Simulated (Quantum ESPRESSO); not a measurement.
## CrO2: valence-band photoemission

Aim: the valence spectrum of CrO2 from He I to hard X-rays, and which orbitals make each feature.

Main program and level: Quantum ESPRESSO 7.5; DFT, LDA, plane waves, ultrasoft GBRV pseudopotentials, scalar-relativistic, in the first sound run; inputs show where later runs differ.

### 1. The starting structure

It takes space group P4_2/mnm (No. 136, tetragonal). Conventional cell: a = 4.421 Å, b = 4.421 Å, c = 2.917 Å, α = 90.00°, β = 90.00°, γ = 90.00°. Nearest to Cr lie 6 O at 1.88 to 1.92 Å. O has 3 Cr at 1.88 to 1.92 Å nearest. Farther neighbours and most contacts between anions are not listed.

As a file:

```cif
data_structure
_symmetry_space_group_name_H-M 'P4_2/mnm'
_symmetry_Int_Tables_number 136
_cell_length_a 4.4210
_cell_length_b 4.4210
_cell_length_c 2.9170
_cell_angle_alpha 90.000
_cell_angle_beta 90.000
_cell_angle_gamma 90.000
_cell_volume 57.01
loop_
_atom_site_label
_atom_site_type_symbol
_atom_site_symmetry_multiplicity
_atom_site_Wyckoff_symbol
_atom_site_fract_x
_atom_site_fract_y
_atom_site_fract_z
_atom_site_occupancy
Cr1 Cr 2 a 0.50000 0.50000 0.50000 1
O1 O 4 f 0.80100 0.19900 0.50000 1
```

### 2. The base run: self-consistent run

First the self-consistent run; potential, DOS and bands follow from it in later steps.

Input file scf.in:

```
&control
  calculation = 'scf'
  prefix = 'pes'
  outdir = './tmp'
  pseudo_dir = './pp'
  tprnfor = .true.
  tstress = .true.
/
&system
  ibrav = 0
  nat = 6
  ntyp = 2
  ecutwfc = 40.0
  ecutrho = 200.0
  occupations = 'smearing'
  nbnd = 44
  smearing = 'fd'
  degauss = 0.00147
  nspin = 2
  starting_magnetization(1) = 0.214
/
&electrons
  conv_thr = 3.6e-08
  mixing_beta = 0.3
  electron_maxstep = 120
/
ATOMIC_SPECIES
Cr 51.9961 cr_lda_v1.5.uspp.F.UPF
O 15.9990 o_lda_v1.2.uspp.F.UPF
CELL_PARAMETERS angstrom
 4.421000000 0.000000000 0.000000000
 0.000000000 4.421000000 0.000000000
 0.000000000 0.000000000 2.917000000
ATOMIC_POSITIONS crystal
Cr 0.500000000 0.500000000 0.500000000
Cr 0.000000000 0.000000000 0.000000000
O 0.801000000 0.199000000 0.500000000
O 0.699000000 0.699000000 0.000000000
O 0.199000000 0.801000000 0.500000000
O 0.301000000 0.301000000 0.000000000
K_POINTS automatic
6 6 8 0 0 0
```

Run with:

```sh
$ OMP_NUM_THREADS=1 mpirun -n 4 pw.x -nk 4 -in scf.in > scf.out
```

Log:

```text
Program PWSCF v.7.5 starts

     This program is part of the open-source Quantum ESPRESSO suite
     for quantum simulation of materials; please cite
         "P. Giannozzi et al., J. Phys.:Condens. Matter 21 395502 (2009);
         "P. Giannozzi et al., J. Phys.:Condens. Matter 29 465901 (2017);
         "P. Giannozzi et al., J. Chem. Phys. 152 154105 (2020);
          URL
     in publications or presentations arising from this work. More details at

     Parallel version (MPI & OpenMP), running on       4 processor cores
     Number of MPI processes:                 4
     Threads/MPI process:                     1

     MPI processes distributed on     1 nodes
     53828 MiB available memory on the printing compute node when the environment starts

     Current dimensions of program PWSCF are:
     Max number of different atomic species (ntypx) = 10
     Max number of k-points (npk) =  40000
     Max angular momentum in pseudopotentials (lmaxx) =  4
     Message from routine setup:
     using ibrav=0 with symmetry is DISCOURAGED, use correct ibrav instead

     K-points division:     npool     =       4
     Subspace diagonalization in iterative solution of the eigenvalue problem:
     a serial algorithm will be used

     G-vector sticks info
     --------------------
     sticks:   dense  smooth     PW     G-vecs:    dense   smooth      PW
     Sum        1109     885    285                18381    13155    2353

     Using Slab Decomposition

     bravais-lattice index     =            0
     lattice parameter (alat)  =       8.3545  a.u.
     unit-cell volume          =     384.7460 (a.u.)^3
     number of atoms/cell      =            6
     number of atomic types    =            2
     number of electrons       =        52.00
     number of Kohn-Sham states=           44
     kinetic-energy cutoff     =      40.0000  Ry
     charge density cutoff     =     200.0000  Ry
     scf convergence threshold =      3.6E-08
     mixing beta               =       0.3000
     number of iterations used =            8  plain     mixing
     Exchange-correlation= SLA  PZ   NOGX NOGC
                           (   1   1   0   0   0   0   0)

     celldm(1)=   8.354479  celldm(2)=   0.000000  celldm(3)=   0.000000
     celldm(4)=   0.000000  celldm(5)=   0.000000  celldm(6)=   0.000000

     crystal axes: (cart. coord. in units of alat)
               a(1) = (   1.000000   0.000000   0.000000 )
               a(2) = (   0.000000   1.000000   0.000000 )
               a(3) = (   0.000000   0.000000   0.659805 )

     reciprocal axes: (cart. coord. in units 2 pi/alat)
               b(1) = (  1.000000  0.000000  0.000000 )
               b(2) = (  0.000000  1.000000  0.000000 )
               b(3) = (  0.000000  0.000000  1.515598 )

     PseudoPot. # 1 for Cr read from file:
     ./pp/cr_lda_v1.5.uspp.F.UPF
     Pseudo is Ultrasoft + core correction, Zval = 14.0
     Generated by new atomic code, or converted to UPF format
     Using radial grid of  857 points,  6 beta functions with:
                l(1) =   0
                l(2) =   0
                l(3) =   1
                l(4) =   1
                l(5) =   2
                l(6) =   2
     Q(r) pseudized with  8 coefficients,  rinner =    0.950   0.950   0.950
                                                       0.950   0.950

     PseudoPot. # 2 for O  read from file:
     ./pp/o_lda_v1.2.uspp.F.UPF
     Pseudo is Ultrasoft + core correction, Zval =  6.0
     Generated by new atomic code, or converted to UPF format
     Using radial grid of  737 points,  5 beta functions with:
                l(1) =   0
                l(2) =   0
                l(3) =   1
                l(4) =   1
                l(5) =   2
     Q(r) pseudized with  8 coefficients,  rinner =    0.900   0.900   0.900
                                                       0.900   0.900

     atomic species   valence    mass     pseudopotential
     Cr               14.00    51.99610     Cr( 1.00)
     O                 6.00    15.99900     O ( 1.00)

     Starting magnetic structure
     atomic species   magnetization
     Cr              0.214
     O               0.000

     16 Sym. Ops., with inversion, found ( 8 have fractional translation)

   Cartesian axes

     site n.     atom                  positions (alat units)
         1        Cr     tau(   1) = (   0.5000000   0.5000000   0.3299027  )
         2        Cr     tau(   2) = (   0.0000000   0.0000000   0.0000000  )
         3        O      tau(   3) = (   0.8010000   0.1990000   0.3299027  )
         4        O      tau(   4) = (   0.6990000   0.6990000   0.0000000  )
         5        O      tau(   5) = (   0.1990000   0.8010000   0.3299027  )
         6        O      tau(   6) = (   0.3010000   0.3010000   0.0000000  )

     number of k points=    50  Fermi-Dirac smearing, width (Ry)=  0.0015
                       cart. coord. in units 2pi/alat
        k(    1) = (   0.0000000   0.0000000   0.0000000), wk =   0.0034722
        k(    2) = (   0.0000000   0.0000000   0.1894498), wk =   0.0069444
        k(    3) = (   0.0000000   0.0000000   0.3788996), wk =   0.0069444
        k(    4) = (   0.0000000   0.0000000   0.5683493), wk =   0.0069444
        k(    5) = (   0.0000000   0.0000000  -0.7577991), wk =   0.0034722
        k(    6) = (   0.0000000   0.1666667   0.0000000), wk =   0.0138889
        k(    7) = (   0.0000000   0.1666667   0.1894498), wk =   0.0277778
        k(    8) = (   0.0000000   0.1666667   0.3788996), wk =   0.0277778
        k(    9) = (   0.0000000   0.1666667   0.5683493), wk =   0.0277778
        k(   10) = (   0.0000000   0.1666667  -0.7577991), wk =   0.0138889
        k(   11) = (   0.0000000   0.3333333   0.0000000), wk =   0.0138889
        k(   12) = (   0.0000000   0.3333333   0.1894498), wk =   0.0277778
        k(   13) = (   0.0000000   0.3333333   0.3788996), wk =   0.0277778
        k(   14) = (   0.0000000   0.3333333   0.5683493), wk =   0.0277778
        k(   15) = (   0.0000000   0.3333333  -0.7577991), wk =   0.0138889
        k(   16) = (   0.0000000  -0.5000000   0.0000000), wk =   0.0069444
[...]
k(   43) = (   0.3333333  -0.5000000   0.3788996), wk =   0.0277778
        k(   44) = (   0.3333333  -0.5000000   0.5683493), wk =   0.0277778
        k(   45) = (   0.3333333  -0.5000000  -0.7577991), wk =   0.0138889
        k(   46) = (  -0.5000000  -0.5000000   0.0000000), wk =   0.0034722
        k(   47) = (  -0.5000000  -0.5000000   0.1894498), wk =   0.0069444
[...]
estimated scf accuracy    <       3.41005605 Ry

     total magnetization       =     4.00 Bohr mag/cell
     absolute magnetization    =     4.09 Bohr mag/cell

     iteration #  2     ecut=    40.00 Ry     beta= 0.30
     Davidson diagonalization with overlap
     ethr =  6.56E-03,  avg # of iterations =  1.6

     negative rho (up, down):  1.259E-03 2.952E-03

     total cpu time spent up to now is        8.2 secs

     total energy              =    -480.06665071 Ry
     estimated scf accuracy    <       1.66693698 Ry

     total magnetization       =     3.98 Bohr mag/cell
     absolute magnetization    =     4.52 Bohr mag/cell

     iteration #  3     ecut=    40.00 Ry     beta= 0.30
     Davidson diagonalization with overlap
     ethr =  3.21E-03,  avg # of iterations =  1.0

     negative rho (up, down):  3.787E-05 4.298E-03

     total cpu time spent up to now is       10.6 secs

     total energy              =    -480.31292809 Ry
     estimated scf accuracy    <       0.24888606 Ry

     total magnetization       =     4.00 Bohr mag/cell
     absolute magnetization    =     4.43 Bohr mag/cell

     iteration #  4     ecut=    40.00 Ry     beta= 0.30
     Davidson diagonalization with overlap
     ethr =  4.79E-04,  avg # of iterations =  2.1

     negative rho (up, down):  0.000E+00 4.394E-03

     total cpu time spent up to now is       13.4 secs

     total energy              =    -480.34597189 Ry
     estimated scf accuracy    <       0.28637684 Ry

     total magnetization       =     4.00 Bohr mag/cell
     absolute magnetization    =     4.59 Bohr mag/cell

     iteration #  5     ecut=    40.00 Ry     beta= 0.30
     Davidson diagonalization with overlap
     ethr =  4.79E-04,  avg # of iterations =  1.0

     negative rho (up, down):  0.000E+00 4.879E-03

     total cpu time spent up to now is       15.8 secs

     total energy              =    -480.38693195 Ry
     estimated scf accuracy    <       0.00876195 Ry

     total magnetization       =     4.00 Bohr mag/cell
     absolute magnetization    =     4.48 Bohr mag/cell

     iteration #  6     ecut=    40.00 Ry     beta= 0.30
     Davidson diagonalization with overlap
     ethr =  1.68E-05,  avg # of iterations =  3.4

     negative rho (up, down):  0.000E+00 4.904E-03

     total cpu time spent up to now is       18.8 secs

     total energy              =    -480.38844585 Ry
     estimated scf accuracy    <       0.00221845 Ry

     total magnetization       =     4.00 Bohr mag/cell
     absolute magnetization    =     4.48 Bohr mag/cell

     iteration #  7     ecut=    40.00 Ry     beta= 0.30
     Davidson diagonalization with overlap
     ethr =  4.27E-06,  avg # of iterations =  2.0

     negative rho (up, down):  0.000E+00 4.899E-03

     total cpu time spent up to now is       21.6 secs

     total energy              =    -480.38865027 Ry
     estimated scf accuracy    <       0.00004308 Ry

     total magnetization       =     4.00 Bohr mag/cell
     absolute magnetization    =     4.47 Bohr mag/cell

     iteration #  8     ecut=    40.00 Ry     beta= 0.30
     Davidson diagonalization with overlap
     ethr =  8.28E-08,  avg # of iterations =  2.2

     negative rho (up, down):  0.000E+00 4.890E-03

     total cpu time spent up to now is       24.5 secs

     total energy              =    -480.38865646 Ry
     estimated scf accuracy    <       0.00000438 Ry

     total magnetization       =     4.00 Bohr mag/cell
     absolute magnetization    =     4.46 Bohr mag/cell

     iteration #  9     ecut=    40.00 Ry     beta= 0.30
     Davidson diagonalization with overlap
     ethr =  8.42E-09,  avg # of iterations =  2.0

     negative rho (up, down):  0.000E+00 4.885E-03

     total cpu time spent up to now is       27.4 secs

     total energy              =    -480.38865670 Ry
     estimated scf accuracy    <       0.00000355 Ry

     total magnetization       =     4.00 Bohr mag/cell
     absolute magnetization    =     4.46 Bohr mag/cell

     iteration # 10     ecut=    40.00 Ry     beta= 0.30
     Davidson diagonalization with overlap
     ethr =  6.82E-09,  avg # of iterations =  1.1

     negative rho (up, down):  0.000E+00 4.884E-03

     total cpu time spent up to now is       30.2 secs

     total energy              =    -480.38865717 Ry
     estimated scf accuracy    <       0.00000009 Ry

     total magnetization       =     4.00 Bohr mag/cell
     absolute magnetization    =     4.46 Bohr mag/cell

     iteration # 11     ecut=    40.00 Ry     beta= 0.30
     Davidson diagonalization with overlap
     ethr =  1.64E-10,  avg # of iterations =  2.0

     negative rho (up, down):  0.000E+00 4.884E-03

     total cpu time spent up to now is       33.3 secs

     total energy              =    -480.38865717 Ry
     estimated scf accuracy    <       0.00000048 Ry

     total magnetization       =     4.00 Bohr mag/cell
     absolute magnetization    =     4.46 Bohr mag/cell

     iteration # 12     ecut=    40.00 Ry     beta= 0.30
     Davidson diagonalization with overlap
     ethr =  1.64E-10,  avg # of iterations =  2.0

     negative rho (up, down):  0.000E+00 4.884E-03

     Magnetic moment per site  (integrated on atomic sphere of radius R)
     atom   1 (R=0.176)  charge= 10.5341  magn=  1.6947
     atom   2 (R=0.176)  charge= 10.5341  magn=  1.6947
     atom   3 (R=0.176)  charge=  5.1882  magn= -0.0472
     atom   4 (R=0.176)  charge=  5.1882  magn= -0.0472
     atom   5 (R=0.176)  charge=  5.1882  magn= -0.0472
     atom   6 (R=0.176)  charge=  5.1882  magn= -0.0472

     total cpu time spent up to now is       36.1 secs

     End of self-consistent calculation

     Number of k-points >= 100: set verbosity='high' to print the bands.

     the Fermi energy is    10.5044 ev

!    total energy              =    -480.38865724 Ry
     estimated scf accuracy    <          4.5E-09 Ry
     smearing contrib. (-TS)   =      -0.00020865 Ry
     internal energy E=F+TS    =    -480.38844860 Ry

     The total energy is F=E-TS. E is the sum of the following terms:
     one-electron contribution =    -203.15401030 Ry
     hartree contribution      =     127.21641173 Ry
     xc contribution           =     -72.81449665 Ry
     ewald contribution        =    -331.63635338 Ry

     total magnetization       =     4.00 Bohr mag/cell
     absolute magnetization    =     4.46 Bohr mag/cell

     convergence has been achieved in  12 iterations

     negative rho (up, down):  0.000E+00 4.884E-03

     Forces acting on atoms (cartesian axes, Ry/au):

     atom    1 type  1   force =     0.00000000    0.00000000   -0.00000000
     atom    2 type  1   force =     0.00000000    0.00000000    0.00000000
     atom    3 type  2   force =     0.01073159   -0.01073159    0.00000000
     atom    4 type  2   force =    -0.01073159   -0.01073159   -0.00000000
     atom    5 type  2   force =    -0.01073159    0.01073159   -0.00000000
     atom    6 type  2   force =     0.01073159    0.01073159   -0.00000000

     Total force =     0.030354     Total SCF correction =     0.000037

     Computing stress (Cartesian axis) and pressure

     negative rho (up, down):  0.000E+00 4.884E-03
          total   stress  (Ry/bohr**3)                   (kbar)     P=     -128.15
  -0.00077678   0.00000000   0.00000000         -114.27        0.00        0.00
   0.00000000  -0.00077678   0.00000000            0.00     -114.27        0.00
   0.00000000   0.00000000  -0.00105986            0.00        0.00     -155.91

     XML data file, charge density, pseudopotentials, collected wavefunctions

     Called by init_run:

     Called by electrons:

     Called by c_bands:

     Called by *egterg:

     Called by h_psi:
                                        0.00s GPU  (    1015 calls)

     General routines

     Parallel routines

=------------------------------------------------------------------------------=
   JOB DONE.
=------------------------------------------------------------------------------=
```

It took 38 s on 4 MPI ranks of Arm Neoverse V1, shared host.

This step gave:

| Item | Value |
| --- | --- |
| free energy | -6536.0207 eV |
| Fermi energy | 10.50 eV |
| pressure | -12.82 GPa |
| absolute magnetization | 4.46 μB |
| magnetization | 4 μB |
| site moments | 1.695, 1.695, -0.0472, -0.0472, -0.0472, -0.0472 μB |

The cell carries a net spin moment of 4.00 μB and an absolute one of 4.46 μB.

(Part 1 of 22 ends here.)

[Logs are printed without paths, hosts, clocks, repeated set-up lines and the standing remarks that a program may print on its own settings, such as how far it seeks lower states.]

[Hosts, paths, dates, database ids (printed as entryN), source tags and the programs' standing remarks are cut or masked in the printed files.]

[Maps of the electrostatic potential energy from the unnamed code leave out the sawtooth potential of an applied field or a dipole correction, so their vacuum need not be flat; work functions include it.]

[Peak lists hold at most the 14 tallest peaks of each spectrum; further lines can be left out.]
